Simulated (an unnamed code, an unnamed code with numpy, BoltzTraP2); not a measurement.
## Mg2SO (invented, alpha-NaFeO2 type): deformation potentials from strained cells

Wanted: volume and shear deformation potentials of Mg2SO (invented, alpha-NaFeO2 type), with elastic constants from the same runs. The cell was relaxed beforehand at this level; its volume lies 6.2 % over that of the starting entry.

Main program and level: unnamed code; DFT PBE, scalar-relativistic, plane waves, PAW.

Most raw output is cut from this account.

## Step 1: The structure

Symmetry: R-3m, No. 166, trigonal system. The conventional cell has a = 3.366 Å, b = 3.366 Å, c = 16.638 Å, α = 90.00°, β = 90.00°, γ = 120.00°. Nearest to O lie 6 Mg at 2.28 Å. Nearest to S lie 6 Mg at 2.50 Å. Mg has 3 O at 2.28 Å and 3 S at 2.50 Å nearest. Farther neighbours and most contacts between anions are not listed.

## Step 2: Tight relaxation

The runs that follow take small differences, which need a base closer to rest than an ordinary relaxation gives.

File input.yaml:

```yaml
crystal:
  lattice:
    - [1.6831351481, 0.9717585308, 5.5460111718]
    - [-1.6831351481, 0.9717585308, 5.5460111718]
    - [0.0, -1.9435170617, 5.5460111717]
  atoms:
    - { symbol: O, position: [1.0, 0.0, 0.0] }
    - { symbol: S, position: [0.5, 0.5, 0.5] }
    - { symbol: Mg, position: [0.2614700829, 0.2614700829, 0.2614700829] }
    - { symbol: Mg, position: [0.7385299171, 0.7385299171, 0.7385299171] }
kpoints:
  mp_grid: { grid: [9, 9, 9] }
hamiltonian:
  xc: pbe
scf:
  occupations: { method: fixed }
output:
  forces: true
  stress: true
  eigenvalues: true
relax:
  adjacent_minimum: "off"
  f_tol: 0.001
  max_steps: 60
  cell: { stress_tol: 0.01 }
```

Launch:

```bash
dft run input.yaml --threads 2 --pin off --max-ram 5120MiB --backend cpu --events-out ev --progress --plain --runs-dir out
```

It took 4.6 s on 2 threads of Intel Xeon 6975P-C (Granite Rapids), shared host; peak memory 0.44 GiB.

Little changed from the start: no atom moved by 0.005 Å and no cell edge by 0.1 %.

Numbers from this step:

- free energy: -5321.9807 eV
- pressure: 0.001169 GPa
- energy per atom: -1330.4952 eV
- volume per atom: 13.61 Å³
- VBM k: 0, 0, 0
- CBM k: 0, 0, 0
- gap on the ground-state mesh: 0.9519 eV
- direct gap on the ground-state mesh: 0.9519 eV

## Step 3: Effective masses

Central differences along 13 directions give the curvature at each extremum. Two step lengths are used, which the caption names.

File input.yaml:

```yaml
crystal:
  lattice:
    - [1.683091533, 0.9717333496, 5.546753128]
    - [-1.683091533, 0.9717333496, 5.546753128]
    - [0.0, -1.9434666994, 5.5467531279]
  atoms:
    - { symbol: O, position: [1.0, 0.0, 0.0] }
    - { symbol: S, position: [0.5, 0.5, 0.5] }
    - { symbol: Mg, position: [0.2614709177, 0.2614709177, 0.2614709177] }
    - { symbol: Mg, position: [0.7385290823, 0.7385290823, 0.7385290823] }
kpoints:
  mp_grid: { grid: [9, 9, 9] }
hamiltonian:
  xc: pbe
scf:
  occupations: { method: gaussian, width: 0.01 }
  n_extra_bands: 10
output:
  eigenvalues: true
  eigenstates:
    kpoints:
      - [0.0, 0.0, 0.0]
      - [0.002142979, -0.002142979, 0.0]
      - [0.001237249, 0.001237249, -0.002474499]
      - [0.007062345, 0.007062345, 0.007062345]
      - [0.002390182, -0.000640447, -0.001749735]
      - [0.000640447, -0.002390182, 0.001749735]
      - [0.006509147, 0.003478518, 0.004993832]
      - [-0.003478518, -0.006509147, -0.004993832]
      [... 98 more points cut here ...]
checkpoint:
  read: start.run
  write: ck
  compress: false
  write_wavefunctions: false
  write_every: 100000
```

Wall time 2.4 s (2 threads); peak memory 0.42 GiB.

This step gave:

```yaml
gap: 0.9519 eV
least_direct_gap_at_the_extrema: 0.9519 eV
```

Principal masses from central differences at 0.008 and 0.03 1/Å; none where several bands meet, where no mass tensor could be fitted or where the gap at the point is too small for a parabola. Band extrema:

| band | point | k1 | k2 | k3 | valleys in the zone | degeneracy | E - E_VBM (eV) | direct gap there (eV) | m1 (m_e) | m2 (m_e) | m3 (m_e) | DOS mass of one valley (m_e) | conductivity mass (m_e) | non-parabolicity (1/eV) |
| --- | --- | --- | --- | --- | --- | --- | --- | --- | --- | --- | --- | --- | --- | --- |
| conduction | Γ | 0 | 0 | 0 | 1 | 1 | 0.9519 | 0.9519 | 0.211 | 0.303 | 0.303 | 0.268 | 0.264 | - |
| valence | Γ | 0 | 0 | 0 | 1 | 2 | 0 | 0.9519 | - | - | - | - | - | - |

The refined gap is 0.952 eV, within a few meV of the value on the ground-state mesh.

## Step 4: Strained cell: uniform, +0.5 %

Uniform scaling of the cell gives the volume potentials and the stiffness against it.

The cell differs from the one that the last finished run ended in (a 5.877 → 5.907 Å, b 5.877 → 5.907 Å, c 5.877 → 5.907 Å).

File input.yaml:

```yaml
crystal:
  lattice:
    - [1.6915069907, 0.9765920163, 5.5744868936]
    - [-1.6915069907, 0.9765920163, 5.5744868936]
    - [0.0, -1.9531840329, 5.5744868936]
  atoms:
    - { symbol: O, position: [1.0, 0.0, 0.0] }
    - { symbol: S, position: [0.5, 0.5, 0.5] }
    - { symbol: Mg, position: [0.2614709177, 0.2614709177, 0.2614709177] }
    - { symbol: Mg, position: [0.7385290823, 0.7385290823, 0.7385290823] }
kpoints:
  mp_grid: { grid: [9, 9, 9] }
hamiltonian:
  xc: pbe
scf:
  occupations: { method: gaussian, width: 0.01 }
  n_extra_bands: 8
output:
  forces: true
  stress: true
  eigenvalues: true
  eigenstates: { kpoints: [[0.0, 0.0, 0.0], [0.0, 0.0, 0.0]] }
  write_potential: true
  volumetric_format: npy
relax:
  adjacent_minimum: "off"
  f_tol: 0.002
  max_steps: 30
```

Elapsed: 4.4 s, on 2 threads; peak memory 0.46 GiB; 8.4 s of CPU time.

Hardly anything moved in the relaxation; the energy changed by under 0.2 meV an atom.

From the run's Fermi level; bands 1 to 16 are filled. Levels at the listed points:

| k1 | k2 | k3 | band 14 (eV) | band 15 (eV) | band 16 (eV) | band 17 (eV) | band 18 (eV) | band 19 (eV) |
| --- | --- | --- | --- | --- | --- | --- | --- | --- |
| 0 | 0 | 0 | -2.01 | -0.4632 | -0.4632 | 0.4632 | 5.333 | 7.791 |
| 0 | 0 | 0 | -2.01 | -0.4632 | -0.4632 | 0.4632 | 5.333 | 7.791 |

The pressure is -1.41 GPa.

## Step 5: Strained cell: uniform, -0.5 %

The opposite sign, so that central differences cancel the even orders.

The cell differs from the one that the last finished run ended in (a 5.907 → 5.848 Å, b 5.907 → 5.848 Å, c 5.907 → 5.848 Å).

input.yaml: that of step 4 with these lines changed.

```diff
@@ -2,5 +2,5 @@
   lattice:
-    - [1.6915069907, 0.9765920163, 5.5744868936]
-    - [-1.6915069907, 0.9765920163, 5.5744868936]
-    - [0.0, -1.9531840329, 5.5744868936]
+    - [1.6746760754, 0.9668746828, 5.5190193624]
+    - [-1.6746760754, 0.9668746828, 5.5190193624]
+    - [0.0, -1.9337493659, 5.5190193623]
   atoms:
```

Elapsed: 3 s, on 2 threads; peak memory 0.45 GiB; 5.7 s of CPU time.

Hardly anything moved in the relaxation; the energy changed by under 0.2 meV an atom.

From the run's Fermi level; bands 1 to 16 are filled. Levels at the listed points:

| k1 | k2 | k3 | band 14 (eV) | band 15 (eV) | band 16 (eV) | band 17 (eV) | band 18 (eV) | band 19 (eV) |
| --- | --- | --- | --- | --- | --- | --- | --- | --- |
| 0 | 0 | 0 | -2.125 | -0.4888 | -0.4888 | 0.4887 | 5.439 | 7.792 |
| 0 | 0 | 0 | -2.125 | -0.4888 | -0.4888 | 0.4887 | 5.439 | 7.792 |

The pressure is 1.51 GPa.

## Step 6: Strained cell: along x, +0.5 %

A stretch along x gives the potentials and stresses for that axis.

input.yaml: that of step 5 with these lines changed.

```diff
@@ -2,5 +2,5 @@
   lattice:
-    - [1.6746760754, 0.9668746828, 5.5190193624]
-    - [-1.6746760754, 0.9668746828, 5.5190193624]
-    - [0.0, -1.9337493659, 5.5190193623]
+    - [1.6915069907, 0.9717333496, 5.546753128]
+    - [-1.6915069907, 0.9717333496, 5.546753128]
+    - [0.0, -1.9434666994, 5.5467531279]
   atoms:
```

It took 13 s on 2 threads; peak memory 0.54 GiB; 25 s of CPU time.

Relaxation path:

| step | energy less that of the first step (eV) | largest force component (eV/Å) |
| --- | --- | --- |
| 1 | 0.0000 | 0.0234 |
| 2 | -0.0001 | 0.0173 |
| 3 | -0.0001 | 0.0046 |
| 4 | -0.0002 | 0.0001 |

Forces are held to the 4 operations that the run works with; a distortion that breaks them can't arise in this run.

The relaxed structure:

```cif
data_structure
_symmetry_space_group_name_H-M 'P 1'
_symmetry_Int_Tables_number 1
_cell_length_a 5.8798
_cell_length_b 5.8798
_cell_length_c 5.8774
_cell_angle_alpha 33.317
_cell_angle_beta 33.317
_cell_angle_gamma 33.438
_cell_volume 54.70
loop_
_atom_site_label
_atom_site_type_symbol
_atom_site_fract_x
_atom_site_fract_y
_atom_site_fract_z
_atom_site_occupancy
O1 O 0.00000 0.00000 0.00000 1
S2 S 0.50000 0.50000 0.50000 1
Mg3 Mg 0.26036 0.26036 0.26359 1
Mg4 Mg 0.73964 0.73964 0.73641 1
```

From the run's Fermi level; bands 1 to 16 are filled. Levels at the listed points:

| k1 | k2 | k3 | band 14 (eV) | band 15 (eV) | band 16 (eV) | band 17 (eV) | band 18 (eV) | band 19 (eV) |
| --- | --- | --- | --- | --- | --- | --- | --- | --- |
| 0 | 0 | 0 | -2.037 | -0.5145 | -0.4696 | 0.4696 | 5.342 | 7.731 |
| 0 | 0 | 0 | -2.037 | -0.5145 | -0.4696 | 0.4696 | 5.342 | 7.731 |

## Step 7: Strained cell: along x, -0.5 %

The same strain reversed: the difference of the two runs gives the linear term.

input.yaml: that of step 6 with these lines changed.

```diff
@@ -2,4 +2,4 @@
   lattice:
-    - [1.6915069907, 0.9717333496, 5.546753128]
-    - [-1.6915069907, 0.9717333496, 5.546753128]
+    - [1.6746760754, 0.9717333496, 5.546753128]
+    - [-1.6746760754, 0.9717333496, 5.546753128]
     - [0.0, -1.9434666994, 5.5467531279]
```

Wall time 12 s (2 threads); peak memory 0.55 GiB; 24 s of CPU time.

Relaxation path:

| step | energy less that of the first step (eV) | largest force component (eV/Å) |
| --- | --- | --- |
| 1 | 0.0000 | 0.0235 |
| 2 | -0.0001 | 0.0175 |
| 3 | -0.0001 | 0.0059 |
| 4 | -0.0001 | 0.0001 |

The run keeps the 4 symmetry operations that it works with, so distortions that break them were not tested.

The relaxed structure:

```xyz
4
Lattice="1.6747 0.9717 5.5468 -1.6747 0.9717 5.5468 0.0000 -1.9435 5.5468" Properties=species:S:1:pos:R:3 pbc="T T T"
O     1.6747    0.9717    5.5468
S     0.0000    0.0000    8.3201
Mg    0.0000    0.0061    4.3515
Mg    0.0000   -0.0061   12.2888
```

From the run's Fermi level; bands 1 to 16 are filled. Levels at the listed points:

| k1 | k2 | k3 | band 14 (eV) | band 15 (eV) | band 16 (eV) | band 17 (eV) | band 18 (eV) | band 19 (eV) |
| --- | --- | --- | --- | --- | --- | --- | --- | --- |
| 0 | 0 | 0 | -2.12 | -0.5055 | -0.4595 | 0.4595 | 5.404 | 7.76 |
| 0 | 0 | 0 | -2.12 | -0.5055 | -0.4595 | 0.4595 | 5.404 | 7.76 |

From the first step to the last the energy fell by 0.000 eV, and the largest move was 0.006 Å (Mg3 and 1 other atom alike).

## Step 8: Strained cell: along z, +0.5 %

A stretch along z gives the potentials and stresses for that axis.

input.yaml: that of step 7 with these lines changed.

```diff
@@ -2,5 +2,5 @@
   lattice:
-    - [1.6746760754, 0.9717333496, 5.546753128]
-    - [-1.6746760754, 0.9717333496, 5.546753128]
-    - [0.0, -1.9434666994, 5.5467531279]
+    - [1.683091533, 0.9717333496, 5.5744868936]
+    - [-1.683091533, 0.9717333496, 5.5744868936]
+    - [0.0, -1.9434666994, 5.5744868936]
   atoms:
```

Wall time 3 s (2 threads); peak memory 0.44 GiB.

From the run's Fermi level; bands 1 to 16 are filled. Levels at the listed points:

| k1 | k2 | k3 | band 14 (eV) | band 15 (eV) | band 16 (eV) | band 17 (eV) | band 18 (eV) | band 19 (eV) |
| --- | --- | --- | --- | --- | --- | --- | --- | --- |
| 0 | 0 | 0 | -2.092 | -0.4535 | -0.4535 | 0.4534 | 5.394 | 7.821 |
| 0 | 0 | 0 | -2.092 | -0.4535 | -0.4535 | 0.4534 | 5.394 | 7.821 |

## Step 9: Strained cell: along z, -0.5 %

input.yaml: that of step 8 with these lines changed.

```diff
@@ -2,5 +2,5 @@
   lattice:
-    - [1.683091533, 0.9717333496, 5.5744868936]
-    - [-1.683091533, 0.9717333496, 5.5744868936]
-    - [0.0, -1.9434666994, 5.5744868936]
+    - [1.683091533, 0.9717333496, 5.5190193624]
+    - [-1.683091533, 0.9717333496, 5.5190193624]
+    - [0.0, -1.9434666994, 5.5190193623]
   atoms:
```

It took 3 s on 2 threads; peak memory 0.45 GiB; 5.7 s of CPU time.

From the run's Fermi level; bands 1 to 16 are filled. Levels at the listed points:

| k1 | k2 | k3 | band 14 (eV) | band 15 (eV) | band 16 (eV) | band 17 (eV) | band 18 (eV) | band 19 (eV) |
| --- | --- | --- | --- | --- | --- | --- | --- | --- |
| 0 | 0 | 0 | -2.042 | -0.4985 | -0.4985 | 0.4985 | 5.376 | 7.763 |
| 0 | 0 | 0 | -2.042 | -0.4985 | -0.4985 | 0.4985 | 5.376 | 7.763 |

## Step 10: Deformation potentials

Levels of different cells share no zero. Differences between bands need none; single edges are taken against a deep semicore band.

This step: DFT PBE, scalar-relativistic, plane waves, PAW (unnamed code with numpy post-processing).

Numbers from this step:

```yaml
modulus_for_uniform_scaling_voigt: 97.4 GPa
conduction_volume_potential: -1.516 eV, from the deepest semicore band
valence_volume_potential: 0.186 eV, from the deepest semicore band
longitudinal_constants: 163.8, 163.8, 204.9 GPa, along x, y and z of the run's Cartesian frame, ions relaxed
effective_acoustic_potentials: 1.63, 6.42 eV, electrons and holes, as the scattering model takes them: the volume part, with a shear part where a uniaxial potential or b and d were obtained; below cubic symmetry the r.m.s. over the strain directions that were run, each counted once
bulk_modulus: 97.4 GPa
volume_deformation_potential_of_the_gap: -1.702 eV, dE_gap/dlnV
pressure_coefficient_of_the_gap: 16.3 meV/GPa
```

Central differences at +-0.005; hydro per unit volume strain; mean over a degenerate set; potential at the nuclei: smooth potential under a Gaussian of 0.2 Å, mean over atoms; neither reference gives absolute potentials. Deformation, by row:

| strain | band | point | kx (Å⁻¹) | ky (Å⁻¹) | kz (Å⁻¹) | dE/d(strain), from the electrostatic potential at the nuclei (eV) | the same from the deepest semicore band (eV) | lowest branch less the mean (eV) | highest branch less the mean (eV) |
| --- | --- | --- | --- | --- | --- | --- | --- | --- | --- |
| hydro | conduction | Γ | 0 | 0 | 0 | - | -1.516 | - | - |
| hydro | valence | Γ | 0 | 0 | 0 | - | 0.186 | 0 | 0 |
| xx | conduction | Γ | 0 | 0 | 0 | - | -1.331 | - | - |
| xx | valence | Γ | 0 | 0 | 0 | - | -3.288 | -4.542 | 4.542 |
| zz | conduction | Γ | 0 | 0 | 0 | - | -1.885 | - | - |
| zz | valence | Γ | 0 | 0 | 0 | - | 7.134 | 0 | 0 |

One per cent more volume, by uniform scaling, moves the gap of 0.95 eV by -17 meV.

## Step 11: What came out

```
modulus for uniform scaling (Voigt)     : 97.4 GPa
conduction volume potential             : -1.516 eV, from the deepest semicore band
valence volume potential                : 0.186 eV, from the deepest semicore band
longitudinal constants                  : 163.8, 163.8, 204.9 GPa, along x, y and z of the run's Cartesian frame, ions relaxed
effective acoustic potentials           : 1.63, 6.42 eV, electrons and holes, as the scattering model takes them: the volume part, with a shear part where a uniaxial potential or b and d were obtained; below cubic symmetry the r.m.s. over the strain directions that were run, each counted once
bulk modulus                            : 97.4 GPa
volume deformation potential of the gap : -1.702 eV, dE_gap/dlnV
pressure coefficient of the gap         : 16.3 meV/GPa
```

In words: The gap changes by -1.70 eV per unit of uniform volume strain, and by 16 meV per GPa of hydrostatic pressure. Uniform shrinking of the cell opens the gap. Differences between bands need no reference. Shifts of a single edge depend on the reference, and the one used here is not absolute. The structure was built on a prototype and is not known to exist; its stability against other structures was not tested. Heavy hole masses rest on level differences of a few meV, which the changing plane-wave count disturbs at this cutoff; they can be off by a quarter. Below cubic symmetry pressure strains the axes unequally, so the pressure coefficient is built from the potentials along the axes and differs from −a/B.

[Launcher and loader lines and one remark on files are left out of these logs.]

[Logs are printed without paths, hosts, clocks, repeated set-up lines and the standing remarks that a program may print on its own settings, such as how far it seeks lower states.]

[Hosts, paths, dates, database ids (printed as entryN), source tags and the programs' standing remarks are cut or masked in the printed files.]
